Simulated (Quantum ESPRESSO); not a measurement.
# ordered Ga(1-x)Al(x)N in the cubic cell, stepped through the share x of Al, part 6 of 7

Wanted: a table for ordered Ga(1-x)Al(x)N in the cubic cell against the share x of Al, and what can be fitted to it.

Quantum ESPRESSO 7.5; plane-wave DFT, PBE, GBRV ultrasoft pseudopotentials.

So far. Step 5 (Relaxing cell and ions, 0.25):  The last row is no step: it is a fresh SCF in the final cell with a new plane-wave basis, +0 meV from the row before. Step 8 (Variable-cell relaxation, 0.5):  The last row is no step: it is a fresh SCF in the final cell with a new plane-wave basis, -0 meV from the row before.

**11. Relaxing cell and ions, 0.75**

System of this step: Ga(1-x)Al(x)N, x = 3/4, cubic cell. It takes space group P-43m (No. 215, cubic). The conventional cell has a = 4.438 Å, b = 4.438 Å, c = 4.438 Å, α = 90.00°, β = 90.00°, γ = 90.00°. Nearest to Al lie 4 N at 1.92 Å. Nearest to Ga lie 4 N at 1.92 Å. Nearest to N lie 3 Al at 1.92 Å and 1 Ga at 1.92 Å. Farther neighbours and most contacts between anions are not listed.

File m3.relax.in:

```
&control
  prefix = 'm3.relax'
  outdir = './out'
  pseudo_dir = './pseudo'
  nstep = 60
  forc_conv_thr = 0.0004
  calculation = 'vc-relax'
/
&system
  ibrav = 0
  nat = 8
  ntyp = 3
  ecutwfc = 50
  ecutrho = 250
  occupations = 'fixed'
/
&electrons
  conv_thr = 1e-10
  mixing_beta = 0.6
  electron_maxstep = 120
/
&ions
/
&cell
  cell_dofree = 'xyz'
  press_conv_thr = 0.3
/
ATOMIC_SPECIES
  Al  26.9815  al_pbe_v1.uspp.F.UPF
  Ga  69.7230  ga_pbe_v1.4.uspp.F.UPF
  N   14.0070  n_pbe_v1.2.uspp.F.UPF
CELL_PARAMETERS angstrom
  4.43750000000000 0.00000000000000 0.00000000000000
  0.00000000000000 4.43750000000000 0.00000000000000
  0.00000000000000 0.00000000000000 4.43750000000000
ATOMIC_POSITIONS crystal
  Al  0.000000000000 0.000000000000 0.000000000000
  Al  0.500000000000 0.500000000000 0.000000000000
  Al  0.500000000000 0.000000000000 0.500000000000
  Ga  0.000000000000 0.500000000000 0.500000000000
  N   0.250000000000 0.250000000000 0.250000000000
  N   0.750000000000 0.750000000000 0.250000000000
  N   0.750000000000 0.250000000000 0.750000000000
  N   0.250000000000 0.750000000000 0.750000000000
K_POINTS automatic
  4 4 4 0 0 0
```

The run is started by

```console
$ OMP_NUM_THREADS=1 mpirun -n 4 pw.x -nk 4 -in m3.relax.in > m3.relax.out
```

The program printed:

```text
[banner, memory and clock lines left out]
Program PWSCF v.7.5 starts
[...]
Message from routine setup:
[...]
number of electrons       =        48.00
     number of Kohn-Sham states=           24
     kinetic-energy cutoff     =      50.0000  Ry
     charge density cutoff     =     250.0000  Ry
[...]
number of k points=    10
[...]
Dense  grid:    39223 G-vectors     FFT dimensions: (  48,  48,  48)
[...]
Starting wfcs are   40 randomized atomic wfcs
[...]
estimated scf accuracy    <       2.88011018 Ry
[...]
estimated scf accuracy    <       1.18262679 Ry
[...]
estimated scf accuracy    <       0.03254388 Ry
[...]
estimated scf accuracy    <       0.01367062 Ry
[...]
estimated scf accuracy    <       0.00339801 Ry
[...]
estimated scf accuracy    <       0.00004971 Ry
[...]
estimated scf accuracy    <       0.00005846 Ry
[...]
estimated scf accuracy    <       0.00000166 Ry
[...]
estimated scf accuracy    <       0.00000065 Ry
[...]
estimated scf accuracy    <       0.00000005 Ry
[...]
estimated scf accuracy    <          6.1E-09 Ry
[...]
estimated scf accuracy    <          7.0E-10 Ry
[...]
estimated scf accuracy    <          1.2E-10 Ry
[...]
highest occupied level (ev):     7.7512
!    total energy              =    -516.68530616 Ry
     estimated scf accuracy    <          2.0E-11 Ry
[...]
one-electron contribution =    -438.69303671 Ry
     hartree contribution      =     245.92664478 Ry
     xc contribution           =     -83.67803814 Ry
     ewald contribution        =    -240.24087609 Ry
     convergence has been achieved in  14 iterations
[...]
Total force =     0.088349     Total SCF correction =     0.000000
[...]
estimated scf accuracy    <       0.00197306 Ry
[...]
estimated scf accuracy    <       0.00022796 Ry
[...]
estimated scf accuracy    <       0.00000867 Ry
[...]
estimated scf accuracy    <       0.00000100 Ry
[...]
estimated scf accuracy    <       0.00000014 Ry
[...]
estimated scf accuracy    <          9.1E-09 Ry
[...]
estimated scf accuracy    <          1.8E-09 Ry
[...]
estimated scf accuracy    <          1.8E-10 Ry
[...]
highest occupied level (ev):     7.6709
!    total energy              =    -516.69104058 Ry
     estimated scf accuracy    <          1.1E-11 Ry
[...]
one-electron contribution =    -435.87458809 Ry
     hartree contribution      =     244.36932563 Ry
     xc contribution           =     -83.65289681 Ry
     ewald contribution        =    -241.53288132 Ry
     convergence has been achieved in   9 iterations
[...]
Total force =     0.041180     Total SCF correction =     0.000003
[...]
estimated scf accuracy    <       0.00172015 Ry
[...]
estimated scf accuracy    <       0.00021532 Ry
[...]
estimated scf accuracy    <       0.00000801 Ry
[...]
estimated scf accuracy    <       0.00000068 Ry
[...]
estimated scf accuracy    <       0.00000008 Ry
[...]
estimated scf accuracy    <          5.8E-09 Ry
[...]
estimated scf accuracy    <          1.3E-09 Ry
[...]
estimated scf accuracy    <          8.9E-11 Ry
[...]
highest occupied level (ev):     7.6650
!    total energy              =    -516.69274664 Ry
     estimated scf accuracy    <          2.7E-12 Ry
[...]
one-electron contribution =    -432.82484956 Ry
     hartree contribution      =     242.83447807 Ry
     xc contribution           =     -83.66012347 Ry
     ewald contribution        =    -243.04225168 Ry
     convergence has been achieved in   9 iterations
[...]
Total force =     0.002551     Total SCF correction =     0.000004
[...]
estimated scf accuracy    <       0.00000607 Ry
[...]
estimated scf accuracy    <       0.00000062 Ry
[...]
estimated scf accuracy    <       0.00000003 Ry
[...]
estimated scf accuracy    <          3.4E-09 Ry
[...]
estimated scf accuracy    <          4.8E-10 Ry
[...]
estimated scf accuracy    <          3.6E-11 Ry
[...]
estimated scf accuracy    <          6.8E-12 Ry
[...]
highest occupied level (ev):     7.6588
!    total energy              =    -516.69275414 Ry
     estimated scf accuracy    <          2.9E-13 Ry
[...]
one-electron contribution =    -432.69497405 Ry
     hartree contribution      =     242.75775743 Ry
     xc contribution           =     -83.65790945 Ry
     ewald contribution        =    -243.09762807 Ry
     convergence has been achieved in   8 iterations
[...]
Total force =     0.000095     Total SCF correction =     0.000002
[...]
number of electrons       =        48.00
     number of Kohn-Sham states=           24
     kinetic-energy cutoff     =      50.0000  Ry
     charge density cutoff     =     250.0000  Ry
[...]
number of k points=    10
[...]
Dense  grid:    39223 G-vectors     FFT dimensions: (  48,  48,  48)
[...]
Starting wfcs are   40 randomized atomic wfcs
[...]
estimated scf accuracy    <       3.04879177 Ry
[...]
estimated scf accuracy    <       1.41133237 Ry
[...]
estimated scf accuracy    <       0.03888130 Ry
[...]
estimated scf accuracy    <       0.00719740 Ry
[...]
estimated scf accuracy    <       0.00230646 Ry
[...]
estimated scf accuracy    <       0.00001297 Ry
[...]
estimated scf accuracy    <       0.00002259 Ry
[...]
estimated scf accuracy    <       0.00000115 Ry
[...]
estimated scf accuracy    <       0.00000027 Ry
[...]
estimated scf accuracy    <       0.00000020 Ry
[...]
estimated scf accuracy    <          2.1E-09 Ry
[...]
estimated scf accuracy    <          8.3E-10 Ry
[...]
estimated scf accuracy    <          3.3E-10 Ry
[...]
estimated scf accuracy    <          2.4E-12 Ry
[...]
estimated scf accuracy    <          2.4E-12 Ry
[...]
highest occupied level (ev):     7.6588
!    total energy              =    -516.69279127 Ry
     estimated scf accuracy    <          5.7E-14 Ry
[...]
one-electron contribution =    -432.69503170 Ry
     hartree contribution      =     242.75778364 Ry
     xc contribution           =     -83.65791514 Ry
     ewald contribution        =    -243.09762807 Ry
     convergence has been achieved in  16 iterations
[...]
Total force =     0.000095     Total SCF correction =     0.000000
[...]
```

Wall time 37 s (4 MPI ranks of Arm Neoverse V1, shared host); peak memory 0.43 GiB.

Step by step:

```
step  energy less that of the first step (eV)  largest force (eV/Å)  volume (Å³)
   1                                   0.0000                1.1358        87.38
   2                                  -0.0780                0.5294        87.72
   3                                  -0.1012                0.0328        87.54
   4                                  -0.1013                0.0012        87.58
   5                                  -0.1018                0.0012        87.58
```

```
conventional cell, symmetrised  before  after  change
                         a (Å)   4.438  4.441  +0.1 %
                         b (Å)   4.438  4.441  +0.1 %
                         c (Å)   4.438  4.441  +0.1 %
              volume (Å³/atom)   10.92  10.95  +0.2 %
```

The atoms that moved most (Å, as changes of fractional coordinates times the final cell):

```
atom      dx      dy      dz  length
  N5   0.026  -0.026  -0.026   0.045
  N6  -0.026   0.026  -0.026   0.045
  N7  -0.026  -0.026   0.026   0.045
  N8   0.026   0.026   0.026   0.045
```

 The last row is no step: it is a fresh SCF in the final cell with a new plane-wave basis, -1 meV from the row before.

Numbers from this step:

```
free energy                    : -7029.9636 eV
valence top, on the run's zero : 7.659 eV
```

**12. Self-consistent run, 0.75**

File m3.scf.in:

```
&control
  prefix = 'm3.scf'
  outdir = './out'
  pseudo_dir = './pseudo'
  calculation = 'scf'
  tprnfor = .true.
/
&system
  ibrav = 0
  nat = 8
  ntyp = 3
  ecutwfc = 40
  ecutrho = 200
  occupations = 'fixed'
  nbnd = 28
/
&electrons
  conv_thr = 1e-09
  mixing_beta = 0.6
  electron_maxstep = 120
/
ATOMIC_SPECIES
  Al  26.9815  al_pbe_v1.uspp.F.UPF
  Ga  69.7230  ga_pbe_v1.4.uspp.F.UPF
  N   14.0070  n_pbe_v1.2.uspp.F.UPF
CELL_PARAMETERS angstrom
  4.44081449000000 0.00000000000000 0.00000000000000
  0.00000000000000 4.44081449000000 0.00000000000000
  0.00000000000000 0.00000000000000 4.44081449000000
ATOMIC_POSITIONS crystal
  Al  0.000000000000 0.000000000000 0.000000000000
  Al  0.500000000000 0.500000000000 0.000000000000
  Al  0.500000000000 0.000000000000 0.500000000000
  Ga  0.000000000000 0.500000000000 0.500000000000
  N   0.255910557000 0.244089443000 0.244089443000
  N   0.744089443000 0.755910557000 0.244089443000
  N   0.744089443000 0.244089443000 0.755910557000
  N   0.255910557000 0.755910557000 0.755910557000
K_POINTS automatic
  6 6 6 0 0 0
```

The run is started by

```console
$ OMP_NUM_THREADS=1 mpirun -n 4 pw.x -nk 4 -in m3.scf.in > m3.scf.out
```

The program printed:

```text
[banner, memory and clock lines left out]
Program PWSCF v.7.5 starts
[...]
Message from routine setup:
[...]
number of electrons       =        48.00
     number of Kohn-Sham states=           28
     kinetic-energy cutoff     =      40.0000  Ry
     charge density cutoff     =     200.0000  Ry
[...]
number of k points=    20
[...]
Dense  grid:    28257 G-vectors     FFT dimensions: (  40,  40,  40)
[...]
Starting wfcs are   40 randomized atomic wfcs
[...]
estimated scf accuracy    <       2.94756750 Ry
[...]
estimated scf accuracy    <       1.43309205 Ry
[...]
estimated scf accuracy    <       0.02528137 Ry
[...]
estimated scf accuracy    <       0.00332892 Ry
[...]
estimated scf accuracy    <       0.00109422 Ry
[...]
estimated scf accuracy    <       0.00001508 Ry
[...]
estimated scf accuracy    <       0.00001583 Ry
[...]
estimated scf accuracy    <       0.00000308 Ry
[...]
estimated scf accuracy    <       0.00000004 Ry
[...]
estimated scf accuracy    <       0.00000002 Ry
[...]
estimated scf accuracy    <          2.6E-09 Ry
[...]
highest occupied, lowest unoccupied level (ev):     7.6588   10.9463
!    total energy              =    -516.68946457 Ry
     estimated scf accuracy    <          2.3E-10 Ry
[...]
one-electron contribution =    -432.69485555 Ry
     hartree contribution      =     242.76156846 Ry
     xc contribution           =     -83.65854939 Ry
     ewald contribution        =    -243.09762810 Ry
     convergence has been achieved in  12 iterations
[...]
Total force =     0.000136     Total SCF correction =     0.000046
[...]
```

Run time: 9.6 s. Hardware: 4 MPI ranks; peak memory 0.34 GiB.

Read from the output:

```
free energy                          : -7029.9183 eV
conduction bottom, on the run's zero : 10.95 eV
gap by band count                    : 3.287 eV
```

**13. Complex band structure, 0.75**

File m3.cbs.in:

```
&inputcond
  outdir = './out'
  prefixl = 'm3.scf'
  band_file = 'm3.cbs'
  ikind = 0
  ewind = 4.0
  epsproj = 1e-05
  nz1 = 7
  energy0 = 5.6
  denergy = -0.2
/
3
  0.00000000 0.00000000 1.00000000
  0.50000000 0.00000000 1.00000000
  0.50000000 0.50000000 1.00000000
34
```

The run is started by

```console
$ OMP_NUM_THREADS=1 mpirun -n 4 pwcond.x -in m3.cbs.in > m3.cbs.out
```

The program printed:

```text
[banner, memory and clock lines left out]
Program PWCOND v.7.5 starts

          URL

     ./out/m3.scf.save/

     IMPORTANT: XC functional enforced from input :
     Exchange-correlation= PBE
                           (   1   4   3   4   0   0   0)
     Any further DFT definition will be discarded
     Please, verify this is what you really want

     Reading collected, re-writing distributed wavefunctions

===== INPUT FILE containing the left lead =====

     GEOMETRY:

     lattice parameter (alat)  =       8.3919  a.u.
[...]
0.3094327  -0.0000000  -1.0000000
   0.3409135  -0.0000000  -1.0000000
   0.3526498  -0.0000000  -1.0000000
   0.3526498  -0.0000000  -1.0000000
 Left moving states:
   k1(2pi/a)   k2(2pi/a)   E-Ef (eV)
  -0.3094319   0.0000000  -1.0000000
  -0.3409122   0.0000000  -1.0000000
  -0.3526497  -0.0000000  -1.0000000
  -0.3526497  -0.0000000  -1.0000000

Note: The following floating-point exceptions are signalling: IEEE_UNDERFLOW_FLAG
Note: The following floating-point exceptions are signalling: IEEE_UNDERFLOW_FLAG
Note: The following floating-point exceptions are signalling: IEEE_UNDERFLOW_FLAG
Note: The following floating-point exceptions are signalling: IEEE_UNDERFLOW_FLAG
```

The job ended after 4.2 min (4 MPI ranks; peak memory 0.37 GiB).

K across = (0, 0) in the cell's reciprocal vectors; values within 0.0025 1/Å of each other count once, columns are sorted by size at each energy, a dash where no further value was kept. The Im kz of the slowest decaying states by energy, zero at the highest filled level of the SCF mesh:

```
energy (eV)  decay 1 (Å⁻¹)  decay 2 (Å⁻¹)  decay 3 (Å⁻¹)
      -1.00          0.051          0.324          0.352
      -0.60           0.35          0.401          0.457
      -0.40          0.356           0.42          0.479
       0.00          0.019          0.024          0.353
       0.20          0.118          0.309          0.463
       0.60          0.188          0.391          0.482
       0.80          0.208          0.417           0.49
       1.20          0.232          0.382          0.501
       1.60           0.24          0.353          0.492
       1.80          0.239          0.337          0.465
       2.20          0.226          0.302          0.404
       2.40          0.214           0.28           0.37
       2.80          0.174          0.225          0.287
       3.00          0.141          0.188          0.234
       3.40          0.048          0.052          0.492
       3.80          0.478          0.581          0.764
       4.00           0.47          0.576          0.771
       4.40           0.45          0.564          0.782
       4.60          0.438          0.556          0.786
       5.00          0.411          0.539          0.792
       5.20          0.395           0.53          0.794
       5.60          0.066          0.356          0.508
```

(Part 6 of 7 ends here.)

[Logs are printed without paths, hosts, clocks, repeated set-up lines and the standing remarks that a program may print on its own settings, such as how far it seeks lower states.]

[Hosts, paths, dates, database ids (printed as entryN), source tags and the programs' standing remarks are cut or masked in the printed files.]

[Maps of the electrostatic potential energy from the unnamed code leave out the sawtooth potential of an applied field or a dipole correction, so their vacuum need not be flat; planar profiles and work functions include it.]
